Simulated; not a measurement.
# NaNF6 (built on the sites of a database entry of NaSbF6): a soft mode frozen in, part 3 of 3

Which phase does NaNF6 (built on the sites of a database entry of NaSbF6) fall into along its unstable mode, and how much energy does it gain?

DFT PBEsol, scalar-relativistic, plane waves, PAW.

So far. Step 5 (Energy along the mode, all amplitudes (two of the runs …): The lowest of the steps tried is at 0.32 Å, 2.94 meV/atom below the parent; the bottom of the well need not coincide with a step. Step 7 (The new phase in its own primitive cell): The largest force component left is 0.35 meV/Å and the pressure is -0.005 GPa, within the tolerances set. The cell now holds 13.51 Å³/atom. The relaxed cell has a = 5.278, c = 7.759 Å (conventional setting).

The structure was built from a prototype and need not be the compound's stable phase.

### 8. Modes of the new phase

A relaxed structure may still be a saddle point, so its zone-centre modes are computed. The response to a homogeneous field gives the Born charges and the dielectric tensor.

The input, input.yaml:

```yaml
crystal:
  lattice:
    - [-2.6392185599, 2.6392185599, 3.8792977345]
    - [2.6392185599, -2.6392185599, 3.8792977345]
    - [2.6392185599, 2.6392185599, -3.8792977345]
  atoms:
    - { symbol: Na, position: [0.5, 0.5, 0.0] }
    - { symbol: "N", position: [0.0, 0.0, 0.0] }
    - { symbol: F, position: [0.0844066491, 0.2818106671, 0.3662173163] }
    - { symbol: F, position: [0.2023190423, 0.2023190423, 0.0] }
    - { symbol: F, position: [0.9155933509, 0.7181893329, 0.6337826838] }
    - { symbol: F, position: [0.7976809577, 0.7976809577, 0.0] }
    - { symbol: F, position: [0.7181893329, 0.0844066491, 0.802595982] }
    - { symbol: F, position: [0.2818106671, 0.9155933509, 0.197404018] }
kpoints:
  mp_grid: { grid: [6, 6, 6] }
hamiltonian:
  xc: pbesol
scf:
  occupations: { method: fixed }
output:
  eigenvalues: true
phonons:
  method: dfpt
  dielectric: true
  rigid_motions: translations
```

Run with:

```
> dft run input.yaml --threads 8 --pin off --max-ram 14336MiB --backend cpu --events-out ev --progress --plain --runs-dir out
```

Numbers of over 12 decimals in the logs are rounded to 6 here.

Output:

```text
[...]
Crystal: 8 atoms, lattice volume = 108.085 Å³
Basis set: ecut = 420 eV, 2109 PW (Γ), exchange–correlation on 72×72×72 points (8 copies of the dense FFT grid, shifted against one another)
Bands: 36, of which v1, the nominal top of the filled ones, is band 28 counted from 1 (27 counted from 0)
Symmetry: 8 space group operations
k-points: 112 of 216 (irreducible under 1 space group operation, time reversal used)
[...]
SCF iter   1: F=—  HF=-6645.789668 eV  |F-HF|=—  |Δ(HF+E_count)|=         —  Δρ=1.06e-2  dr2=5.04e-2  ethr=1.77e-3  ⟨swp⟩=4.0  Hψ=14842  notcnv=0  defer=448
[...]
SCF iter  11: F=-6645.776188 eV  HF=-6645.776188 eV  |F-HF|=1.27e-11  |Δ(HF+E_count)|=  2.06e-10  Δρ=1.02e-7  dr2=8.82e-12  ethr=1.00e-12  ⟨swp⟩=11.6  Hψ=21783  notcnv=0
SCF 1 converged in 11 iterations: F = -6645.776188 eV  dr2 = 8.82e-12
[...]
NSCF: frozen V_eff on 4 k-points
DFPT response loops at Γ: preconditioner auto → none (the input reference at scf.mixing.eps_inf says where Resta's filter doesn't serve); β = 0.50; Broyden in place of MSR1
── the response to a field inside a basis, on 6×6×6 k-points: an SCF that follows is theirs, and a resumed run solves both again ──
Bands: 29, of which v1, the nominal top of the filled ones, is band 28 counted from 1 (27 counted from 0)
k-points: 35 of 216
[...]
Eigensolver: Dense (35 Hₖ)
SCF iter   1: F=—  HF=-6645.730706 eV  |F-HF|=—  |Δ(HF+E_count)|=         —  Δρ=5.28e-4  dr2=7.08e-5  ethr=1.00e-1
[...]
SCF iter   5: F=-6645.730702 eV  HF=-6645.730702 eV  |F-HF|=9.94e-9  |Δ(HF+E_count)|=   5.38e-8  Δρ=6.91e-6  dr2=7.13e-8  ethr=1.39e-9
SCF 1 converged in 5 iterations: F = -6645.730702 eV  dr2 = 7.13e-8
[...]
SCF converged after 11 iterations
Free energy (F): -6645.776188 eV
[...]
Internal energy: -6645.776188 eV  (E = F + TS)
E sigma→0 (E₀):  -6645.776188 eV
Fermi energy:    -1.286787 eV
[...]
--- Band table (eV; the first three rows and the last of 112) ---
  k-point 0: bands = [... 24 lower, -2.3025, -1.7398, -1.2868, -1.2868, 0.7001, 4.2195, 4.7647, 4.7647, ... 4 higher]
  k-point 1: bands = [... 24 lower, -2.3122, -1.6310, -1.3402, -1.3027, 0.8917, 4.2477, 4.6693, 4.6873, ... 4 higher]
  k-point 2: bands = [... 24 lower, -2.3078, -1.4638, -1.4539, -1.3393, 1.2180, 4.3050, 4.5168, 4.5513, ... 4 higher]
  k-point 111: bands = [... 24 lower, -2.2841, -1.7712, -1.3880, -1.3880, 1.1039, 4.3960, 4.7686, 4.7686, ... 4 higher]
--- Phonons (Γ-DFPT): 9 representative perturbations + reference, on 112 of 216 k-points (Σ response iterations 34) ---
  k mesh reduced under 1 symmetry operation, with k and −k counted as one. Each operation leaves every solved perturbation unchanged. A smaller set is not considered because the run solves the response to a homogeneous field
  ASR residual: 1.108e-4 → 0.000e0 eV/Å²; symmetrization residual: 5.058e-6 eV/Å²
[...]
ε∞ (high-frequency dielectric tensor):
        2.177771     0.000000     0.000000
        0.000000     2.177771     0.000000
        0.000000     0.000000     2.016504
  softest optical mode at Γ: -55.91 cm⁻¹; the repairs (sum rule, projections) moved no ω² at Γ by more than (1.93 cm⁻¹)²
  Born effective charges Z* (e; rows j = field, columns β = displacement):
    site 0:
         1.21244    0.08195    0.00000
        -0.08195    1.21244   -0.00000
        -0.00000   -0.00000    1.30249
    site 1:
         3.47240    0.08713    0.00000
        -0.08713    3.47240   -0.00000
         0.00000   -0.00000    3.50160
    site 2:
        -1.32114   -0.42762    0.00000
        -0.36080   -0.61578   -0.00000
         0.00000   -0.00000   -0.37562
    site 3:
        -0.40550   -0.01772    0.00000
         0.01772   -0.40550    0.00000
         0.00000   -0.00000   -1.65081
    site 4:
        -1.32114   -0.42762    0.00000
        -0.36080   -0.61578    0.00000
         0.00000    0.00000   -0.37562
    site 5:
        -0.40550   -0.01772    0.00000
         0.01772   -0.40550    0.00000
         0.00000   -0.00000   -1.65081
    site 6:
        -0.61578    0.36080    0.00000
         0.42762   -1.32114    0.00000
         0.00000    0.00000   -0.37562
    site 7:
        -0.61578    0.36080   -0.00000
         0.42762   -1.32114    0.00000
         0.00000    0.00000   -0.37562
  Z* charge neutrality: 1.856e-3 e pre-enforcement
  solved inside a basis spanned on kpoints, on 6×6×6 k-points, its susceptibility summed on 8×8×10: ε∞ is read to err by 5.0e-3, Z* by 1.5e-2 e (field_mesh: kpoints solves on kpoints); Z* is corrected for what the basis lacks
  optical modes at Γ without the LO–TO term, one row a degenerate level:
      ω (cm⁻¹)  modes    IR ((D/Å)²/amu)
        -55.91      2             0.0000
         46.97      2             9.1831
         77.58      1             0.0000
        135.77      1             6.9396
        312.70      2             3.9103
        313.23      1             0.0000
        321.92      1            12.2293
        340.73      1             0.0000
        341.37      2            18.6478
        377.49      1             0.0000
        461.14      2             0.0000
        494.63      1             0.0000
        599.48      1             0.0000
[...]
optical modes at Γ + LO–TO along q̂ = [1.0000, 0.0000, 0.0000]:
      ω (cm⁻¹)  modes    IR ((D/Å)²/amu)
[...]
optical modes at Γ + LO–TO along q̂ = [0.0000, 1.0000, 0.0000]:
      ω (cm⁻¹)  modes    IR ((D/Å)²/amu)
[...]
optical modes at Γ + LO–TO along q̂ = [0.0000, 0.0000, 1.0000]:
      ω (cm⁻¹)  modes    IR ((D/Å)²/amu)
[...]
200.57      1             0.5898
        312.70      2             3.9103
        313.23      1             0.0000
        340.73      1             0.0000
        341.37      2            18.6478
        377.49      1             0.0000
        461.14      2             0.0000
        466.73      1             8.2272
        494.63      1             0.0000
        599.48      1             0.0000
        675.73      2            23.6083
        787.61      1            20.3847
```

The job ended after 99 s (8 threads of Arm Neoverse V2, shared host; peak memory 1.8 GiB).

This step gave:

* sum-rule residual before enforcement: 1.11e-4 eV/Å²
* miss of the charge sum rule: 0.001856 e
* estimated error of the dielectric tensor: 0.005026
* estimated error of the Born charges: 0.01521 e
* point group: 4/m
* highest optical mode at the zone centre (no LO-TO term): 686.0 cm⁻¹
* lowest optical zone-centre mode: -55.91 cm⁻¹
* mean high-frequency dielectric constant: 2.124
* largest Born charge (third of the trace): 3.482 e
* top of the zone-centre spectrum with the field: 787.6 cm⁻¹

Without the LO-TO term. Patterns of degenerate modes are one choice out of their space. The modes at Γ (shares of kinetic energy by element, %) (negative means imaginary):

| mode | frequency (cm⁻¹) | symmetry | Na % | N % | F % |
| --- | --- | --- | --- | --- | --- |
| 1 | -55.9 | Eg | 0 | 0 | 100 |
| 2 | -55.9 | Eg | 0 | 0 | 100 |
| 3 | 0.0 | acoustic | 15 | 9 | 75 |
| 4 | 0.0 | acoustic | 15 | 9 | 75 |
| 5 | 0.0 | acoustic | 15 | 9 | 75 |
| 6 | 47.0 | Eu | 81 | 0 | 18 |
| 7 | 47.0 | Eu | 81 | 0 | 18 |
| 8 | 77.6 | Ag | 0 | 0 | 100 |
| 9 | 135.8 | Au | 79 | 0 | 20 |
| 10 | 312.7 | Eu | 0 | 3 | 97 |
| 11 | 312.7 | Eu | 0 | 3 | 97 |
| 12 | 313.2 | Bu | 0 | 0 | 100 |
| 13 | 321.9 | Au | 5 | 25 | 70 |
| 14 | 340.7 | Ag | 0 | 0 | 100 |
| 15 | 341.4 | Eu | 3 | 21 | 76 |
| 16 | 341.4 | Eu | 3 | 21 | 76 |
| 17 | 377.5 | Bg | 0 | 0 | 100 |
| 18 | 461.1 | Eg | 0 | 0 | 100 |
| 19 | 461.1 | Eg | 0 | 0 | 100 |
| 20 | 494.6 | Bg | 0 | 0 | 100 |
| 21 | 599.5 | Ag | 0 | 0 | 100 |
| 22 | 675.7 | Eu | 0 | 66 | 34 |
| 23 | 675.7 | Eu | 0 | 66 | 34 |
| 24 | 686.0 | Au | 1 | 65 | 34 |

Displacements in mode 2 (-55.9 cm⁻¹), the largest set to 1:
```
Na1  0.00  0.00  0.00
N2   0.00  0.00  0.00
F3   0.00  0.00 -0.11
F4  -0.19  1.00  0.00
F5   0.00  0.00  0.11
F6   0.19 -1.00  0.00
F7   0.00  0.00  0.98
F8   0.00  0.00 -0.98
```

Displacements in mode 17 (377.5 cm⁻¹), the largest set to 1:
```
Na1  0.00  0.00  0.00
N2   0.00  0.00  0.00
F3  -1.00 -0.33  0.00
F4   0.00  0.00  0.00
F5   1.00  0.33  0.00
F6   0.00  0.00  0.00
F7   0.33 -1.00  0.00
F8  -0.33  1.00  0.00
```

Optical modes at the zone centre, without and with the macroscopic field of the longitudinal modes; each column is sorted by frequency, so a row need not hold one and the same mode. Modes with and without the field, by row:

| rank among optical modes | no field (cm⁻¹) | q along (1, 0, 0) (cm⁻¹) | q along (0, 0, 1) (cm⁻¹) |
| --- | --- | --- | --- |
| 1 | -55.9 | -55.9 | -55.9 |
| 2 | -55.9 | -55.9 | -55.9 |
| 3 | 47 | 47 | 47 |
| 4 | 47 | 77.6 | 47 |
| 5 | 77.6 | 135.8 | 77.6 |
| 6 | 135.8 | 141.2 | 200.6 |
| 7 | 312.7 | 312.7 | 312.7 |
| 8 | 312.7 | 313.2 | 312.7 |
| 9 | 313.2 | 317.2 | 313.2 |
| 10 | 321.9 | 321.9 | 340.7 |
| 11 | 340.7 | 340.7 | 341.4 |
| 12 | 341.4 | 341.4 | 341.4 |
| 13 | 341.4 | 377.5 | 377.5 |
| 14 | 377.5 | 445.8 | 461.1 |
| 15 | 461.1 | 461.1 | 461.1 |
| 16 | 461.1 | 461.1 | 466.7 |
| 17 | 494.6 | 494.6 | 494.6 |
| 18 | 599.5 | 599.5 | 599.5 |
| 19 | 675.7 | 675.7 | 675.7 |
| 20 | 675.7 | 686 | 675.7 |
| 21 | 686 | 777.5 | 787.6 |

Born charge (rows field, columns displacement) (e), principal values of the symmetric part by kind of site:

| atom | atoms with these values | low | middle | high | mean |
| --- | --- | --- | --- | --- | --- |
| Na1 | 1 | 1.21 | 1.21 | 1.30 | 1.24 |
| N2 | 1 | 3.47 | 3.47 | 3.50 | 3.48 |
| F3 | 4 | -1.50 | -0.44 | -0.38 | -0.77 |
| F4 | 2 | -1.65 | -0.41 | -0.41 | -0.82 |

In full for N2:

```
 3.47  0.09  0.00
-0.09  3.47  0.00
 0.00  0.00  3.50
```

High-frequency dielectric tensor:

```
2.18 0.00 0.00
0.00 2.18 0.00
0.00 0.00 2.02
```

Transverse modes; imaginary modes are left out. Infrared lines, with heights relative to the strongest:

| position (cm⁻¹) | lines merged | relative intensity |
| --- | --- | --- |
| 47 | 1 | 39 |
| 78 | 1 | 0.0 |
| 136 | 1 | 29 |
| 313 | 2 | 17 |
| 322 | 1 | 52 |
| 341 | 2 | 79 |
| 378 | 1 | 0.0 |
| 461 | 1 | 0.0 |
| 495 | 1 | 0.0 |
| 600 | 1 | 0.0 |
| 676 | 1 | 100 |
| 686 | 1 | 42 |

Before it was imposed, the acoustic sum rule was missed by 1.1e-4 eV/Å² and the charge sum rule by 0.0019 e. Small misses are needed for a sound result but don't prove that mesh and cutoff are converged. The lowest optical mode is imaginary, 55.9i cm⁻¹, so the energy falls along it.

### 9. What came out

```
unstable mode of the parent                                                      : q = (0, 0, 0), 70i cm⁻¹
depth at the lowest point sampled                                                : 2.94 meV/atom
largest atomic shift at that point                                               : 0.32 Å
space group reached (within 0.01 Å)                                              : I4/m
energy gained over the parent (first relaxation, on the mesh of the frozen mode) : 22.6 meV/atom
volume per atom, phase reached                                                   : 13.5 Å³
gap on the k-mesh, phase reached                                                 : 1.99 eV
lowest optical zone-centre mode, phase reached                                   : -55.9 cm⁻¹
highest optical mode at the zone centre (no LO-TO term), phase reached           : 686 cm⁻¹
```

In words: Along this mode the structure falls into I4/m, 22.6 meV/atom below the parent. At the parent's cell the well is 2.936 meV/atom deep on the steps tried, with its lowest point at a shift of 0.32 Å. Relaxing atoms and cell changes the gain by +19.66 meV/atom against the lowest step (energies at zero smearing). Most of the total comes from this relaxation. The new phase still has an imaginary mode at the zone centre of its cell, so it is a saddle point on the way to a lower structure. Of the 4 patterns followed to their end from this parent, this one ends 26.6 meV/atom above the lowest, R-3. Each path keeps the symmetry of its pattern, so a lower phase may lie along a pattern not tried. The program warns that the interpolation holds no quadrupole term, so branches close to Γ can be off in this crystal. The starting cell was built on a prototype and not taken from a measurement, so the phase need not exist.

[Logs are printed without paths, hosts, clocks, repeated set-up lines and the standing remarks that a program may print on its own settings, such as how far it seeks lower states.]

[Hosts, paths, dates, database ids (printed as entryN), source tags and the programs' standing remarks are cut or masked in the printed files.]
